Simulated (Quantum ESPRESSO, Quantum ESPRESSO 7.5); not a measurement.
**puckered GeS, 1 layer, stepped through strain along the second axis**

Wanted: a table for puckered GeS, 1 layer against strain along the second axis, and what can be fitted to it.

Method: plane-wave DFT, PBE, GBRV ultrasoft pseudopotentials, in Quantum ESPRESSO 7.5.

### 1. Starting point

The cell holds 4 atoms: 2 Ge and 2 S. Cell: a = 4.470 Å, b = 3.670 Å, c = 17.440 Å, α = 90.0°, β = 90.0°, γ = 90.0°. It derives from GeS. Vacuum lies along c.

Set-up: Cell and atoms are first relaxed; each strained cell is then held, the other axis too, and the atoms relax in it. A periodic run with 15 Å of vacuum in the starting cell gives the vacuum levels, and bands follow along a path.

Members -2, -1, 0, 1 and 2 took the same steps and show in the table alone.

### 2. Relaxing cell and ions of the reference

What the set-up leaves free in this member is relaxed.

Input file ref.relax.in:

```
&control
  prefix = 'ref.relax'
  outdir = './out'
  pseudo_dir = './pseudo'
  nstep = 80
  forc_conv_thr = 0.0004
  calculation = 'vc-relax'
  etot_conv_thr = 1e-06
/
&system
  ibrav = 0
  nat = 4
  ntyp = 2
  ecutwfc = 50
  ecutrho = 250
  occupations = 'smearing'
  smearing = 'fd'
  degauss = 0.004
/
&electrons
  conv_thr = 1e-09
  mixing_beta = 0.4
  electron_maxstep = 120
  mixing_mode = 'plain'
/
&ions
/
&cell
  cell_dofree = '2Dxy'
  press_conv_thr = 0.3
/
ATOMIC_SPECIES
  Ge  72.6300  ge_pbe_v1.4.uspp.F.UPF
  S   32.0600  s_pbe_v1.4.uspp.F.UPF
CELL_PARAMETERS angstrom
  4.47000000000000 0.00000000000000 0.00000000000000
  0.00000000000000 3.67000000000000 0.00000000000000
  0.00000000000000 0.00000000000000 17.44000000000000
ATOMIC_POSITIONS crystal
  Ge  0.060000000000 0.000000000000 0.430045871560
  S   0.440000000000 0.500000000000 0.435779816514
  S   0.940000000000 0.000000000000 0.564220183486
  Ge  0.560000000000 0.500000000000 0.569954128440
K_POINTS automatic
  8 8 1 0 0 0
```

Launch:

```sh
$ OMP_NUM_THREADS=1 mpirun -n 4 pw.x -nk 4 -in ref.relax.in > ref.relax.out
```

The log of the run:

```text
Program PWSCF v.7.5 starts
[citation notice left out]

     Parallel version (MPI & OpenMP), running on       4 processor cores
     Number of MPI processes:                 4
     Threads/MPI process:                     1

     MPI processes distributed on     1 nodes
[...]
Current dimensions of program PWSCF are:
     Max number of different atomic species (ntypx) = 10
     Max number of k-points (npk) =  40000
     Max angular momentum in pseudopotentials (lmaxx) =  4
     Message from routine setup:
     using ibrav=0 with symmetry is DISCOURAGED, use correct ibrav instead

     K-points division:     npool     =       4
     Subspace diagonalization in iterative solution of the eigenvalue problem:
     a serial algorithm will be used

     G-vector sticks info
     --------------------
     sticks:   dense  smooth     PW     G-vecs:    dense   smooth      PW
     Sum        1165     933    281               128885    92213   14713

     Using Slab Decomposition

     bravais-lattice index     =            0
     lattice parameter (alat)  =       8.4471  a.u.
     unit-cell volume          =    1930.7083 (a.u.)^3
     number of atoms/cell      =            4
     number of atomic types    =            2
     number of electrons       =        40.00
     number of Kohn-Sham states=           24
     kinetic-energy cutoff     =      50.0000  Ry
     charge density cutoff     =     250.0000  Ry
     scf convergence threshold =      1.0E-09
     mixing beta               =       0.4000
     number of iterations used =            8  plain     mixing
     energy convergence thresh.=      1.0E-06
     force convergence thresh. =      4.0E-04
     press convergence thresh. =      3.0E-01
     Exchange-correlation=  SLA  PW   PBX  PBC
                           (   1   4   3   4   0   0   0)
     nstep                     =           80

     celldm(1)=   8.447076  celldm(2)=   0.000000  celldm(3)=   0.000000
     celldm(4)=   0.000000  celldm(5)=   0.000000  celldm(6)=   0.000000

     crystal axes: (cart. coord. in units of alat)
               a(1) = (   1.000000   0.000000   0.000000 )
               a(2) = (   0.000000   0.821029   0.000000 )
               a(3) = (   0.000000   0.000000   3.901566 )

     reciprocal axes: (cart. coord. in units 2 pi/alat)
               b(1) = (  1.000000  0.000000  0.000000 )
               b(2) = (  0.000000  1.217984  0.000000 )
               b(3) = (  0.000000  0.000000  0.256307 )

     PseudoPot. # 1 for Ge read from file:
     ./pseudo/ge_pbe_v1.4.uspp.F.UPF
     Pseudo is Ultrasoft + core correction, Zval = 14.0
     Generated by new atomic code, or converted to UPF format
     Using radial grid of  873 points,  6 beta functions with:
                l(1) =   0
                l(2) =   0
                l(3) =   1
                l(4) =   1
                l(5) =   2
                l(6) =   2
     Q(r) pseudized with  8 coefficients,  rinner =    1.400   1.400   1.400
                                                       1.400   1.400

     PseudoPot. # 2 for S  read from file:
     ./pseudo/s_pbe_v1.4.uspp.F.UPF
     Pseudo is Ultrasoft + core correction, Zval =  6.0
     Generated by new atomic code, or converted to UPF format
     Using radial grid of  907 points,  6 beta functions with:
                l(1) =   0
                l(2) =   0
                l(3) =   1
                l(4) =   1
                l(5) =   2
                l(6) =   2
     Q(r) pseudized with  8 coefficients,  rinner =    1.300   1.300   1.300
                                                       1.300   1.300

     atomic species   valence    mass     pseudopotential
     Ge               14.00    72.63000     Ge( 1.00)
     S                 6.00    32.06000     S ( 1.00)

      4 Sym. Ops. (no inversion) found ( 2 have fractional translation)

   Cartesian axes

     site n.     atom                  positions (alat units)
         1        Ge     tau(   1) = (   0.0600000   0.0000000   1.6778523  )
         2        S      tau(   2) = (   0.4400000   0.4105145   1.7002237  )
         3        S      tau(   3) = (   0.9400000   0.0000000   2.2013423  )
         4        Ge     tau(   4) = (   0.5600000   0.4105145   2.2237136  )

     number of k points=    25  Fermi-Dirac smearing, width (Ry)=  0.0040
                       cart. coord. in units 2pi/alat
        k(    1) = (   0.0000000   0.0000000   0.0000000), wk =   0.0312500
        k(    2) = (   0.0000000   0.1522480   0.0000000), wk =   0.0625000
        k(    3) = (   0.0000000   0.3044959   0.0000000), wk =   0.0625000
        k(    4) = (   0.0000000   0.4567439   0.0000000), wk =   0.0625000
        k(    5) = (   0.0000000  -0.6089918   0.0000000), wk =   0.0312500
        k(    6) = (   0.1250000   0.0000000   0.0000000), wk =   0.0625000
        k(    7) = (   0.1250000   0.1522480   0.0000000), wk =   0.1250000
        k(    8) = (   0.1250000   0.3044959   0.0000000), wk =   0.1250000
        k(    9) = (   0.1250000   0.4567439   0.0000000), wk =   0.1250000
        k(   10) = (   0.1250000  -0.6089918   0.0000000), wk =   0.0625000
[...]
k(   25) = (  -0.5000000  -0.6089918   0.0000000), wk =   0.0312500

     Dense  grid:   128885 G-vectors     FFT dimensions: (  48,  36, 180)

     Smooth grid:    92213 G-vectors     FFT dimensions: (  40,  32, 150)

     Estimated max dynamical RAM per process >     229.67 MB

     Estimated total dynamical RAM >     824.30 MB

     Initial potential from superposition of free atoms

     starting charge      39.9982, renormalised to      40.0000

     negative rho (up, down):  1.750E-04 0.000E+00
     Starting wfcs are   26 randomized atomic wfcs

     total cpu time spent up to now is        2.2 secs

     per-process dynamical memory:   118.7 Mb

     Self-consistent Calculation

     iteration #  1     ecut=    50.00 Ry     beta= 0.40
     Davidson diagonalization with overlap
     ethr =  1.00E-02,  avg # of iterations =  2.5

     Threshold (ethr) on eigenvalues was too large:
     Diagonalizing with lowered threshold

     Davidson diagonalization with overlap
     ethr =  3.69E-04,  avg # of iterations =  2.0

     negative rho (up, down):  2.258E-04 0.000E+00

     total cpu time spent up to now is        8.3 secs

     total energy              =    -475.53684215 Ry
     estimated scf accuracy    <       0.14415072 Ry

     iteration #  2     ecut=    50.00 Ry     beta= 0.40
[...]
negative rho (up, down):  2.681E-04 0.000E+00

[...]
NEW-OLD atomic charge density approx. for the potential
     New effective cutoffs (rho, wfc):  250.52   50.16

     negative rho (up, down):  3.551E-04 0.000E+00

     total cpu time spent up to now is       77.6 secs

     per-process dynamical memory:   125.8 Mb

     Self-consistent Calculation

     iteration #  1     ecut=    50.00 Ry     beta= 0.40
     Davidson diagonalization with overlap
     ethr =  1.00E-06,  avg # of iterations =  4.6

     Threshold (ethr) on eigenvalues was too large:
     Diagonalizing with lowered threshold

     Davidson diagonalization with overlap
     ethr =  2.14E-08,  avg # of iterations =  4.5

     negative rho (up, down):  3.567E-04 0.000E+00

     total cpu time spent up to now is       87.1 secs

     total energy              =    -475.56572212 Ry
     estimated scf accuracy    <       0.00001069 Ry

[...]
iteration #  7     ecut=    50.00 Ry     beta= 0.40
[...]
negative rho (up, down):  3.592E-04 0.000E+00

[...]
End of self-consistent calculation

[...]
the Fermi energy is    -0.6929 ev

!    total energy              =    -475.56572338 Ry
     estimated scf accuracy    <          3.1E-11 Ry
     smearing contrib. (-TS)   =      -0.00000000 Ry
     internal energy E=F+TS    =    -475.56572338 Ry

     The total energy is F=E-TS. E is the sum of the following terms:
     one-electron contribution =   -1333.59879951 Ry
     hartree contribution      =     685.93720331 Ry
     xc contribution           =    -133.25742072 Ry
     ewald contribution        =     305.35329354 Ry

     convergence has been achieved in   7 iterations

     negative rho (up, down):  3.592E-04 0.000E+00

     Forces acting on atoms (cartesian axes, Ry/au):

     atom    1 type  1   force =     0.00315415    0.00000000   -0.00387778
     atom    2 type  2   force =    -0.00315415    0.00000000    0.00157360
     atom    3 type  2   force =    -0.00315415    0.00000000   -0.00157360
     atom    4 type  1   force =     0.00315415    0.00000000    0.00387778

     Total force =     0.008650     Total SCF correction =     0.000012

     Computing stress (Cartesian axis) and pressure

     negative rho (up, down):  3.592E-04 0.000E+00
          total   stress  (Ry/bohr**3)                   (kbar)     P=       -0.70
  -0.00001525   0.00000000   0.00000000           -2.24        0.00        0.00
   0.00000000  -0.00000385   0.00000000            0.00       -0.57        0.00
   0.00000000   0.00000000   0.00000479            0.00        0.00        0.70

     Energy error            =      2.3E-04 Ry
     Gradient error          =      3.9E-03 Ry/Bohr
     Cell gradient error     =      2.2E+00 kbar

     number of scf cycles    =   3
     number of bfgs steps    =   2

     enthalpy           old  =    -475.5654944398 Ry
     enthalpy           new  =    -475.5657233827 Ry

     CASE: enthalpy          _new < enthalpy          _old

     new trust radius        =       0.0163131257 bohr
     new conv_thr            =            9.7E-11 Ry

     new unit-cell volume =   1923.50107 a.u.^3 (   285.03345 Ang^3 )
     density =      1.21980 g/cm^3

CELL_PARAMETERS (angstrom)
   4.456899160   0.000000000   0.000000000
   0.000000000   3.667047555   0.000000000
   0.000000000   0.000000000  17.440000000

ATOMIC_POSITIONS (crystal)
Ge               0.0630286834        0.0000000000        0.4293490061
S                0.4369713166        0.5000000000        0.4359801957
S                0.9369713166        0.0000000000        0.5640198043
Ge               0.5630286834        0.5000000000        0.5706509939

[...]
NEW-OLD atomic charge density approx. for the potential
     New effective cutoffs (rho, wfc):  251.11   50.29

     negative rho (up, down):  3.515E-04 0.000E+00

     total cpu time spent up to now is      112.1 secs

     per-process dynamical memory:   125.8 Mb

[...]
!    total energy              =    -475.56594550 Ry
[...]
Total force =     0.006041     Total SCF correction =     0.000009
[...]
number of bfgs steps    =   3
[...]
new trust radius        =       0.0220808674 bohr
[...]
!    total energy              =    -475.56607670 Ry
[...]
Total force =     0.006600     Total SCF correction =     0.000022
[...]
number of bfgs steps    =   4
[...]
new trust radius        =       0.0085995465 bohr
[...]
!    total energy              =    -475.56612749 Ry
[...]
Total force =     0.006728     Total SCF correction =     0.000018
[...]
number of bfgs steps    =   5
[...]
WARNING: bfgs curvature condition failed, Theta= 0.997
     new trust radius        =       0.0128989029 bohr
[...]
!    total energy              =    -475.56621608 Ry
[...]
Total force =     0.006229     Total SCF correction =     0.000026
[...]
number of bfgs steps    =   6
[...]
new trust radius        =       0.0193482303 bohr
[...]
!    total energy              =    -475.56649190 Ry
[...]
Total force =     0.000078     Total SCF correction =     0.000005
[...]
number of bfgs steps    =  21
[...]
new trust radius        =       0.0108270096 bohr
[...]
!    total energy              =    -475.56649516 Ry
[...]
Total force =     0.000413     Total SCF correction =     0.000008
[...]
number of bfgs steps    =  22
[...]
new trust radius        =       0.0160601249 bohr
[...]
Self-consistent Calculation

     iteration #  1     ecut=    50.00 Ry     beta= 0.40
     Davidson diagonalization with overlap
     ethr =  1.00E-06,  avg # of iterations =  3.0

     Threshold (ethr) on eigenvalues was too large:
     Diagonalizing with lowered threshold

     Davidson diagonalization with overlap
     ethr =  1.70E-09,  avg # of iterations =  6.0

     negative rho (up, down):  3.555E-04 0.000E+00

     total cpu time spent up to now is      779.0 secs

     total energy              =    -475.56650044 Ry
     estimated scf accuracy    <       0.00000061 Ry

[...]
iteration #  6     ecut=    50.00 Ry     beta= 0.40
[...]
negative rho (up, down):  3.548E-04 0.000E+00

[...]
End of self-consistent calculation

          k = 0.0000 0.0000 0.0000 ( 11567 PWs)   bands (ev):

   -25.6689 -25.6624 -25.6619 -25.6589 -25.6321 -25.6235 -25.6180 -25.6139
   -25.6064 -25.6011 -15.4668 -13.7806  -9.0927  -6.4242  -5.6800  -4.9386
    -4.3302  -3.0015  -2.9994  -1.5901   0.3185   1.3929   1.9673   2.8684

          k = 0.0000 0.1527 0.0000 ( 11551 PWs)   bands (ev):

   -25.6676 -25.6630 -25.6606 -25.6595 -25.6316 -25.6236 -25.6185 -25.6148
   -25.6057 -25.6008 -15.3463 -13.7190  -9.1901  -6.7054  -5.5754  -4.9099
    -4.5326  -3.3504  -2.7515  -1.6631   0.4500   1.7058   2.0169   2.5748

          k = 0.0000 0.3054 0.0000 ( 11530 PWs)   bands (ev):

   -25.6665 -25.6655 -25.6588 -25.6568 -25.6302 -25.6243 -25.6197 -25.6171
   -25.6039 -25.6001 -15.0007 -13.5967  -9.4545  -7.5096  -5.2722  -5.0815
    -4.3659  -3.5540  -2.5453  -1.9208   0.6916   0.8367   2.0818   2.1338

          k = 0.0000 0.4581 0.0000 ( 11520 PWs)   bands (ev):

   -25.6681 -25.6680 -25.6552 -25.6534 -25.6285 -25.6254 -25.6206 -25.6194
   -25.6016 -25.5996 -14.4891 -13.6119  -9.6248  -8.5120  -5.0016  -4.8849
    -3.9527  -3.6033  -2.5020  -2.3229   0.1941   1.0193   1.3216   1.6384

          k = 0.0000-0.6108 0.0000 ( 11576 PWs)   bands (ev):

   -25.669
[key lines of the parts left out:]
total energy              =    -475.56650051 Ry
the Fermi energy is    -0.6759 ev
convergence has been achieved in   6 iterations
```

Elapsed: 17 min, on 4 MPI ranks of Arm Neoverse V1, shared host; peak memory 0.96 GiB; 66 min of CPU time.

Relaxation path (22 of 29):

```
step  energy less that of the first step (eV)  largest force (eV/Å)  volume (Å³)
   1                                   0.0000                0.1866       286.10
   2                                  -0.0027                0.1624       285.86
   4                                  -0.0088                0.0912       285.03
   5                                  -0.0106                0.0873       284.46
   6                                  -0.0113                0.0937       284.32
   8                                  -0.0141                0.0779       284.05
   9                                  -0.0155                0.0439       283.93
  10                                  -0.0157                0.0316       283.94
  12                                  -0.0159                0.0124       284.00
  13                                  -0.0159                0.0069       284.02
  14                                  -0.0160                0.0063       284.05
  16                                  -0.0160                0.0092       284.21
  17                                  -0.0160                0.0105       284.36
  18                                  -0.0161                0.0112       284.59
  20                                  -0.0162                0.0084       285.41
  21                                  -0.0162                0.0044       285.85
  22                                  -0.0162                0.0011       286.03
  24                                  -0.0164                0.0130       286.42
  25                                  -0.0165                0.0173       286.54
  26                                  -0.0166                0.0145       286.62
  28                                  -0.0166                0.0007       286.63
  29                                  -0.0167                0.0006       286.63
```

```
cell as run  before  after  change
      a (Å)   4.470  4.515  +1.0 %
      b (Å)   3.670  3.640  -0.8 %
```

The atoms that moved most (Å, along periodic axes as changes of fractional coordinates times the final cell, across vacuum about the mean position):

```
atom      dx     dy      dz  length
 Ge1   0.037  0.000  -0.065   0.074
 Ge4   0.037  0.000   0.065   0.074
  S2  -0.037  0.000   0.061   0.071
  S3  -0.037  0.000  -0.061   0.071
```

The relaxed structure:

```xyz
4
Lattice="4.5146 0.0000 0.0000 0.0000 3.6404 0.0000 0.0000 0.0000 17.4400" Properties=species:S:1:pos:R:3
Ge    0.3076    0.0000    7.4353
S     1.9497    1.8202    7.6605
S     4.2070    0.0000    9.7795
Ge    2.5649    1.8202   10.0047
```

 The last row is no step: it is a fresh SCF in the final cell with a new plane-wave basis, -0 meV from the row before.

Read from the output:

- free energy: -6470.4122 eV
- Fermi energy: -0.6946 eV

(Part 1 of 7 ends here.)

[Logs are printed without paths, hosts, clocks, repeated set-up lines and the standing remarks that a program may print on its own settings, such as how far it seeks lower states.]

[Hosts, paths, dates, database ids (printed as entryN), source tags and the programs' standing remarks are cut or masked in the printed files.]

[Maps of the electrostatic potential energy from the unnamed code leave out the sawtooth potential of an applied field or a dipole correction, so their vacuum need not be flat; planar profiles and work functions include it.]
